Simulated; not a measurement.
# λ, α²F and ρ(T) of IrPt in the L11 ordering

How good a conductor is IrPt in the L11 ordering when only phonons scatter, and how much computing does the answer need?

Program: an electronic-structure code. Level of theory: DFT PBEsol, scalar-relativistic, plane waves, PAW. Results are calculated unless marked as measured.

This is a report of a sequence of runs, with most program output left out.

The structure was built from a prototype and need not be the compound's stable phase.

### 1. Set-up

It takes space group R-3m (No. 166, trigonal). Conventional cell: a = 2.744 Å, b = 2.744 Å, c = 13.442 Å, α = 90.00°, β = 90.00°, γ = 120.00°. Nearest to Ir lie 6 Ir at 2.74 Å and 6 Pt at 2.74 Å. Pt has 6 Pt at 2.74 Å and 6 Ir at 2.74 Å nearest. Farther neighbours are not listed.

### 2. Relaxation

The structure is brought to rest under this functional.

File input.yaml:

```yaml
crystal:
  lattice:
    - [3.88041, 1.94021, 1.94021]
    - [1.94021, 3.88041, 1.94021]
    - [1.94021, 1.94021, 3.88041]
  atoms:
    - { symbol: Ir, position: [0.0, 0.0, 0.0] }
    - { symbol: Pt, position: [0.5, 0.5, 0.5] }
kpoints:
  mp_grid: { grid: [12, 12, 12] }
hamiltonian:
  xc: pbesol
scf:
  occupations: { method: gaussian, width: 0.1 }
output:
  forces: true
  stress: true
  eigenvalues: true
  write_density: true
  write_potential: true
  elf: true
  volumetric_format: npy
relax:
  adjacent_minimum: "off"
  f_tol: 0.005
  max_steps: 80
  cell: { stress_tol: 0.05 }
```

Launch:

```console
dft run input.yaml --threads 4 --pin off --max-ram 8192MiB --backend cpu --events-out ev --progress --plain --runs-dir out
```

Wall time 18 s (4 threads of Arm Neoverse N1, shared host); peak memory 0.43 GiB.

Step by step:

```
step  energy less that of the first step (eV)  largest force component (eV/Å)  pressure (GPa)  volume (Å³)
   1                                   0.0000                          0.0000           -1.77        29.21
   2                                   0.0012                          0.0000            3.80        28.75
   3                                  -0.0054                          0.0000           -1.21        29.17
   4                                  -0.0058                          0.0000            0.56        29.01
   5                                  -0.0059                          0.0000           -0.01        29.06
  6*                                  -0.0058                          0.0000            0.00        29.06
```

Relaxation steps marked * repeat the geometry before them on a plane-wave basis chosen anew for their cell, so energy and pressure can jump there. Relaxation step 2 was tried and not accepted.

Forces are held to the 12 operations that the run works with; a distortion that breaks them can't arise in this run.

| conventional cell, symmetrised | before | after | change |
| --- | --- | --- | --- |
| a (Å) | 2.744 | 2.752 | +0.3 % |
| b (Å) | 2.744 | 2.752 | +0.3 % |
| c (Å) | 13.442 | 13.289 | -1.1 % |
| volume (Å³/atom) | 14.61 | 14.53 | -0.5 % |

The relaxed structure:

```cif
data_structure
_symmetry_space_group_name_H-M 'P 1'
_symmetry_Int_Tables_number 1
_cell_length_a 4.7060
_cell_length_b 4.7060
_cell_length_c 4.7060
_cell_angle_alpha 34.005
_cell_angle_beta 34.005
_cell_angle_gamma 34.005
_cell_volume 29.06
loop_
_atom_site_label
_atom_site_type_symbol
_atom_site_fract_x
_atom_site_fract_y
_atom_site_fract_z
_atom_site_occupancy
Ir1 Ir 0.00000 0.00000 0.00000 1
Pt2 Pt 0.50000 0.50000 0.50000 1
```

Numbers from this step:

```
pressure          : -0.003796 GPa
volume per atom   : 14.53 Å³
metallic on mesh  : yes
gap on the k-mesh : 0 eV
```

Valence density in the ac plane of the conventional cell at fractional y = 0.333, with atoms of Ir and Pt within 0.2 Å of it. It is the smooth field of the valence electrons, not physical close to the nuclei.

Values in e/Å³, 24 rows by 14 columns, each cell a mean:
```
 1  1  1  1  1  1  1  0  0  0  0  0  0  1
 0  0  0  0  0  0  0  0  0  0  0  0  0  0
 0  0  0  0  0  1  1  2  3  3  3  2  1  1
 1  1  0  0  1  2  4  7  9 11 10  8  5  3
 1  0  0  0  1  1  3  6  8  9  8  7  4  2
 0  0  0  0  0  0  1  1  1  2  2  1  1  1
 0  1  1  1  1  0  0  0  0  0  0  0  0  0
 1  1  2  2  1  1  1  0  0  0  0  0  0  1
 1  1  1  1  1  1  1  0  0  0  0  0  0  1
 0  0  1  0  0  0  0  0  0  0  0  0  0  0
 1  1  1  1  1  0  0  0  0  0  0  0  0  0
 1  2  2  2  1  1  1  0  0  0  0  0  0  1
 1  1  1  1  1  1  1  0  0  0  0  0  0  1
 0  0  0  0  0  0  0  0  0  0  0  0  0  0
 0  0  0  0  0  1  1  2  3  3  3  2  1  1
 1  1  0  0  1  2  3  7  8  9  8  7  5  2
 1  0  0  0  1  1  3  5  7  7  7  6  4  2
 0  0  0  0  0  0  1  1  1  2  1  1  1  1
 1  1  1  1  1  0  0  0  0  0  0  0  0  0
 1  2  2  2  1  1  1  0  0  0  0  0  0  1
 1  1  1  1  1  1  1  0  0  0  0  0  0  1
 0  0  1  0  0  0  0  0  0  0  0  0  0  0
 1  1  1  1  1  0  0  0  0  0  0  0  0  0
 1  1  2  2  1  1  1  0  0  0  0  0  0  1
```
Columns run along a (2.8 Å), rows up along c (13.3 Å), edges of the conventional cell, whose origin can differ from the input's. Atoms in or near the plane, at fractional coordinates: Ir at (0.67, 0.33), Pt at (0.67, 0.83).

ELF in the ac plane of the conventional cell at fractional y = 0.333, with atoms of Ir and Pt within 0.2 Å of it. It is the smooth field of the valence electrons, not physical close to the nuclei.

Values, 24 rows by 14 columns, each cell a mean:
```
0.33 0.39 0.42 0.41 0.35 0.30 0.27 0.28 0.29 0.30 0.30 0.29 0.27 0.28
0.28 0.27 0.27 0.27 0.27 0.28 0.29 0.29 0.28 0.28 0.28 0.28 0.29 0.28
0.28 0.26 0.25 0.25 0.27 0.30 0.35 0.42 0.45 0.47 0.46 0.43 0.38 0.32
0.34 0.28 0.27 0.27 0.31 0.41 0.54 0.64 0.66 0.67 0.67 0.65 0.59 0.48
0.32 0.27 0.26 0.27 0.29 0.38 0.49 0.59 0.63 0.64 0.64 0.61 0.55 0.44
0.27 0.26 0.25 0.25 0.27 0.29 0.31 0.35 0.37 0.37 0.37 0.36 0.33 0.30
0.28 0.29 0.30 0.30 0.29 0.28 0.28 0.28 0.28 0.28 0.28 0.28 0.28 0.28
0.35 0.41 0.45 0.43 0.38 0.32 0.28 0.28 0.29 0.30 0.30 0.29 0.28 0.29
0.32 0.36 0.37 0.37 0.35 0.31 0.29 0.27 0.26 0.26 0.26 0.27 0.27 0.29
0.28 0.30 0.30 0.30 0.29 0.27 0.24 0.20 0.18 0.17 0.17 0.19 0.22 0.25
0.28 0.30 0.31 0.30 0.29 0.27 0.24 0.20 0.18 0.16 0.17 0.19 0.22 0.25
0.36 0.40 0.41 0.40 0.37 0.32 0.28 0.25 0.23 0.22 0.23 0.24 0.27 0.31
0.34 0.39 0.42 0.41 0.35 0.30 0.27 0.26 0.26 0.26 0.26 0.26 0.26 0.28
0.28 0.27 0.27 0.27 0.27 0.28 0.28 0.28 0.27 0.26 0.26 0.28 0.28 0.28
0.28 0.27 0.28 0.27 0.27 0.30 0.36 0.43 0.47 0.48 0.47 0.45 0.39 0.33
0.33 0.31 0.33 0.31 0.31 0.42 0.57 0.64 0.58 0.49 0.54 0.63 0.62 0.50
0.32 0.29 0.31 0.30 0.30 0.38 0.52 0.62 0.60 0.56 0.58 0.62 0.58 0.46
0.27 0.27 0.26 0.27 0.27 0.29 0.31 0.35 0.37 0.37 0.37 0.36 0.33 0.30
0.28 0.30 0.31 0.30 0.29 0.28 0.28 0.27 0.27 0.26 0.26 0.27 0.28 0.28
0.36 0.41 0.45 0.43 0.38 0.32 0.28 0.26 0.25 0.25 0.25 0.25 0.26 0.29
0.33 0.36 0.37 0.37 0.35 0.31 0.28 0.24 0.22 0.21 0.21 0.23 0.25 0.29
0.28 0.30 0.31 0.30 0.29 0.26 0.23 0.19 0.16 0.15 0.16 0.18 0.21 0.25
0.28 0.30 0.30 0.30 0.29 0.27 0.25 0.22 0.20 0.19 0.20 0.22 0.24 0.26
0.36 0.40 0.42 0.41 0.37 0.32 0.29 0.28 0.28 0.28 0.28 0.28 0.29 0.31
```
Columns run along a (2.8 Å), rows up along c (13.3 Å), edges of the conventional cell, whose origin can differ from the input's. Atoms in or near the plane, at fractional coordinates: Ir at (0.67, 0.33), Pt at (0.67, 0.83).

Electrostatic potential energy in the ac plane of the conventional cell at fractional y = 0.333, with atoms of Ir and Pt within 0.2 Å of it. With pseudopotentials it is smooth inside the atoms' cores, unlike the true potential.

Values in eV, 24 rows by 14 columns, each cell a mean:
```
 10   4   1   2   7  14  19  23  25  25  25  24  21  17
 22  21  21  21  22  23  23  23  23  22  23  23  23  23
 21  24  25  25  23  18   9  -4 -12 -16 -15  -7   3  14
 10  20  23  22  15  -2 -25 -44 -48 -48 -48 -46 -35 -14
 13  21  24  23  17   3 -16 -36 -43 -45 -45 -40 -27  -7
 23  24  25  25  24  21  17   9   3   0   1   7  13  19
 20  18  16  17  19  21  23  24  25  25  25  24  23  22
  6  -1  -5  -3   3  11  18  23  24  25  25  23  20  15
 10   3   0   1   7  14  19  23  25  26  26  24  22  17
 22  21  20  20  22  23  25  26  27  27  27  27  26  24
 20  18  16  17  19  22  24  26  27  27  27  26  25  23
  6  -2  -6  -4   3  12  19  23  25  26  25  24  21  16
 10   4   1   2   8  15  20  23  25  26  25  24  22  18
 23  22  21  22  22  23  23  23  22  22  22  23  23  23
 21  24  25  25  22  17   9  -3 -10 -14 -13  -6   4  13
  9  19  23  21  14  -2 -22 -39 -46 -47 -47 -43 -30 -13
 13  21  23  22  16   3 -14 -32 -40 -43 -42 -36 -23  -6
 23  24  25  25  23  21  16   9   4   1   2   7  13  19
 20  18  17  18  19  21  23  24  24  25  25  24  24  22
  7  -1  -5  -3   3  12  19  23  25  25  25  24  21  16
 10   4   0   2   8  15  20  24  25  26  26  24  22  18
 22  21  20  21  22  23  25  26  27  27  27  27  26  24
 20  17  16  16  19  21  24  26  26  27  27  26  25  23
  6  -2  -5  -4   3  11  18  23  25  25  25  23  20  15
```
Columns run along a (2.8 Å; values clipped at the 3rd and 97th percentile), rows up along c (13.3 Å), edges of the conventional cell, whose origin can differ from the input's. Atoms in or near the plane, at fractional coordinates: Ir at (0.67, 0.33), Pt at (0.67, 0.83).

The largest force is now zero by symmetry and the largest stress component 0.0038 GPa.

### 3. Tight relaxation

No force is left; the cell is relaxed once more with another smearing and tight thresholds.

File input.yaml:

```yaml
crystal:
  lattice:
    - [3.8548850752, 1.9087596794, 1.9087596794]
    - [1.9087596794, 3.8548850752, 1.9087596794]
    - [1.9087596794, 1.9087596794, 3.8548850752]
  atoms:
    - { symbol: Ir, position: [0.0, 0.0, 0.0] }
    - { symbol: Pt, position: [0.5, 0.5, 0.5] }
kpoints:
  mp_grid: { grid: [12, 12, 12] }
hamiltonian:
  xc: pbesol
scf:
  occupations: { method: methfessel_paxton, width: 0.2 }
output:
  forces: true
  stress: true
  eigenvalues: true
relax:
  adjacent_minimum: "off"
  f_tol: 0.001
  max_steps: 60
  cell: { stress_tol: 0.01 }
```

Elapsed: 15 s, on 4 threads; peak memory 0.42 GiB.

Little changed from the start: no atom moved by 0.005 Å and no cell edge by 0.1 %.

Numbers from this step:

| Quantity | Value |
| --- | --- |
| pressure | 2.84e-4 GPa |

The largest force is now zero by symmetry and the largest stress component 2.8e-4 GPa, small enough for phonons.

### 4. Lattice stability: q 2×2×2, k 6×6×6

Couplings are defined for a stable lattice alone, so phonons come first.

File input.yaml:

```yaml
crystal:
  lattice:
    - [3.8537230937, 1.9072864971, 1.9072864971]
    - [1.9072864971, 3.8537230937, 1.9072864971]
    - [1.9072864971, 1.9072864971, 3.8537230937]
  atoms:
    - { symbol: Ir, position: [0.0, 0.0, 0.0] }
    - { symbol: Pt, position: [0.5, 0.5, 0.5] }
kpoints:
  mp_grid: { grid: [6, 6, 6] }
hamiltonian:
  xc: pbesol
scf:
  occupations: { method: methfessel_paxton, width: 0.2 }
output:
  eigenvalues: true
phonons:
  method: dfpt
  qmesh: [2, 2, 2]
  temperatures: { t_max: 1000, t_step: 50 }
  qpath:
    path:
      - [[0.0, 0.0, 0.0], [0.5, 0.5, 0.5], [0.81185693, 0.18814307, 0.5]]
      - [[0.5, -0.18814307, 0.18814307], [0.5, 0.0, 0.0], [0.0, 0.0, 0.0], [0.34407153, -0.34407153, 0.0]]
      - [[0.65592847, 0.0, 0.34407153], [0.5, 0.0, 0.5], [0.0, 0.0, 0.0]]
    npoints: 10
```

Elapsed: 47 s, on 4 threads; peak memory 0.61 GiB; 3 min of CPU time.

Numbers from this step:

```yaml
zero_point_energy: 0.04770 eV/cell
share_of_imaginary_modes_in_the_plain_interpolation_between_solved_wavevectors: 0
highest_frequency_solved_or_plainly_interpolated: 208.9 cm⁻¹
debye_temperature_second_moment: 250 K
```

Solved on the 2×2×2 mesh alone; all other wavevectors are interpolated. Phonon branches along the path, in cm⁻¹:

```csv
point,branch 1,branch 2,branch 3,branch 4,branch 5,branch 6
Γ,0,0,0,112,112,208
halfway,36,36,81,100,100,193
T,69,69,74,74,139,158
halfway,72,91,115,122,169,170
H2,90,114,130,161,176,188
jump to H0,90,114,130,161,176,188
halfway,104,106,141,155,156,188
L,109,115,124,144,145,194
halfway,64,81,106,118,152,188
Γ,0,0,0,112,112,208
halfway,52,103,116,129,160,184
S0,91,121,123,170,171,186
jump to S2,91,121,123,170,171,186
halfway,78,106,124,148,182,203
F,68,94,127,136,186,209
halfway,54,68,114,124,150,192
Γ,0,0,0,112,112,208
```

Lowest modes at the softest wavevector of the mesh. The modes at q = (0.000, 0.500, 0.500) (shares of kinetic energy by element, %):

```csv
mode,frequency (cm⁻¹),Ir %,Pt %
1,68.3,64,36
2,94.3,67,33
3,127.3,83,17
4,136.3,33,67
5,185.7,36,64
6,208.9,17,83
```

Displacements in mode 1 (68.3 cm⁻¹), the largest set to 1, in the home cell:
```
Ir1  1.00 -0.16 -0.16
Pt2 -0.44 -0.44 -0.44
```

Displacements in mode 5 (185.7 cm⁻¹), the largest set to 1, in the home cell:
```
Ir1  1.00 -0.03 -0.03
Pt2  0.64  0.81  0.81
```

Among the solved wavevectors the lowest mode, translations apart, is 68.3 cm⁻¹, so these are real on this k mesh.

### 5. Coupling and resistivity: q 2×2×2, k 6×6×6, scattering 12×12×12

The cheapest meshes give a first estimate and the cost of a run.

Edit input.yaml of step 4 so:

```diff
@@ -26 +26,5 @@
     npoints: 10
+  electrical_resistivity:
+    mesh: [12, 12, 12]
+    temperatures: [20.0, 50.0, 77.0, 100.0, 150.0, 200.0, 300.0, 400.0, 600.0, 800.0]
+  electron_occupations: "off"
```

Run time: 5 min. Hardware: 4 threads; peak memory 1.2 GiB; 19 min of CPU time.

Numbers from this step:

* resistivity at 300 K: 10.08 μΩ cm, mean of the axes
* coupling constant λ: 0.5677
* density of states at the Fermi level: 1.22 states/eV a spin and cell
* log mean phonon energy ħω_log: 12.96 meV
* transport coupling constant λ_tr: 0.6811, 0.6811, 0.6811 (xx, yy, zz)
* Drude plasma energy: 8.569, 8.569, 8.569 eV (xx, yy, zz)
* resistivity times mean free path: 4.29, 4.29, 4.29 × 10⁻¹⁶ Ω m² (xx, yy, zz)
* second-moment phonon energy ħω₂: 14.51 meV, from the broadened α²F curve
* coupling λ by branch: 0.182, 0.111, 0.101, 0.0811, 0.0533, 0.0393 (branches by rank of frequency)

The Eliashberg function α²F has structure finer than the step of the table below, so its rows give means over 1 meV, whole bins alone (the curve runs from 0.101 to 25.8 meV). Peaks (meV: height): α²F 11.0: 0.292, 14.1: 0.413, 15.7: 0.526, 22.8: 0.226; α²F tr 11.0: 0.419, 14.1: 0.512, 15.7: 0.626, 21.3: 0.248, 22.8: 0.254.

The Eliashberg function α²F by phonon energy; means over each step:

```
phonon energy (meV)      α²F   α²F tr
                  1   2.9e-5   9.3e-6
                  2   4.4e-4   2.2e-4
                  3  0.00251  0.00154
                  4  0.00603  0.00425
                  5   0.0122  0.00975
                  6   0.0235   0.0214
                  7   0.0440   0.0439
                  8   0.0986    0.109
                  9    0.235    0.301
                 10    0.253    0.344
                 11    0.268    0.374
                 12    0.213    0.255
                 13    0.250    0.294
                 14    0.371    0.453
                 15    0.381    0.446
                 16    0.437    0.528
                 17    0.235    0.269
                 18    0.122    0.128
                 19    0.101    0.110
                 20    0.126    0.145
                 21    0.168    0.201
                 22    0.167    0.198
                 23    0.200    0.225
                 24    0.138    0.153
                 25   0.0504   0.0517
```

The crystal's axes do not lie along x, y and z, so these columns mix them; the principal values at 300 K are 7.80, 11.2 and 11.2 μΩ cm. Resistivity, by row:

```
T (K)  ρ_xx (μΩ cm)     ρ_yy     ρ_zz  ρ by Ziman's lowest order, mean  ρ by relaxation times, mean  within 2 % of the coarser mesh
   20       0.02465  0.02465  0.02465                          0.04966                      0.02656                              no
   50        0.6782   0.6782   0.6782                           0.9097                       0.6535                              no
   77         1.735    1.735    1.735                            2.056                        1.647                              no
  100         2.673    2.673    2.673                            3.048                        2.532                              no
  150         4.623    4.623    4.623                            5.136                         4.38                              no
  200          6.48     6.48     6.48                            7.151                        6.141                              no
  300         10.08    10.08    10.08                            11.08                        9.561                              no
  400         13.64    13.64    13.64                            14.98                        12.94                              no
  600         20.76    20.76    20.76                            22.75                        19.71                              no
  800         27.89    27.89    27.89                            30.53                        26.49                              no
```

The crystal's axes are tilted against x, y and z, so components by x, y and z mix them. Some states were left unconverged by the eigensolver. By its own test the run is not converged in the mesh. λ = 0.568 and 10.1 μΩ cm at 300 K. The run's own test puts 63 % between its two finest meshes on the component of the resistivity at 300 K that moves most, so it is not converged. By the run's own test λ moves by 14 % between its two finest scattering meshes.

(Part 1 of 3 ends here.)

[Logs are printed without paths, hosts, clocks, repeated set-up lines and the standing remarks that a program may print on its own settings, such as how far it seeks lower states.]

[Hosts, paths, dates, database ids (printed as entryN), source tags and the programs' standing remarks are cut or masked in the printed files.]
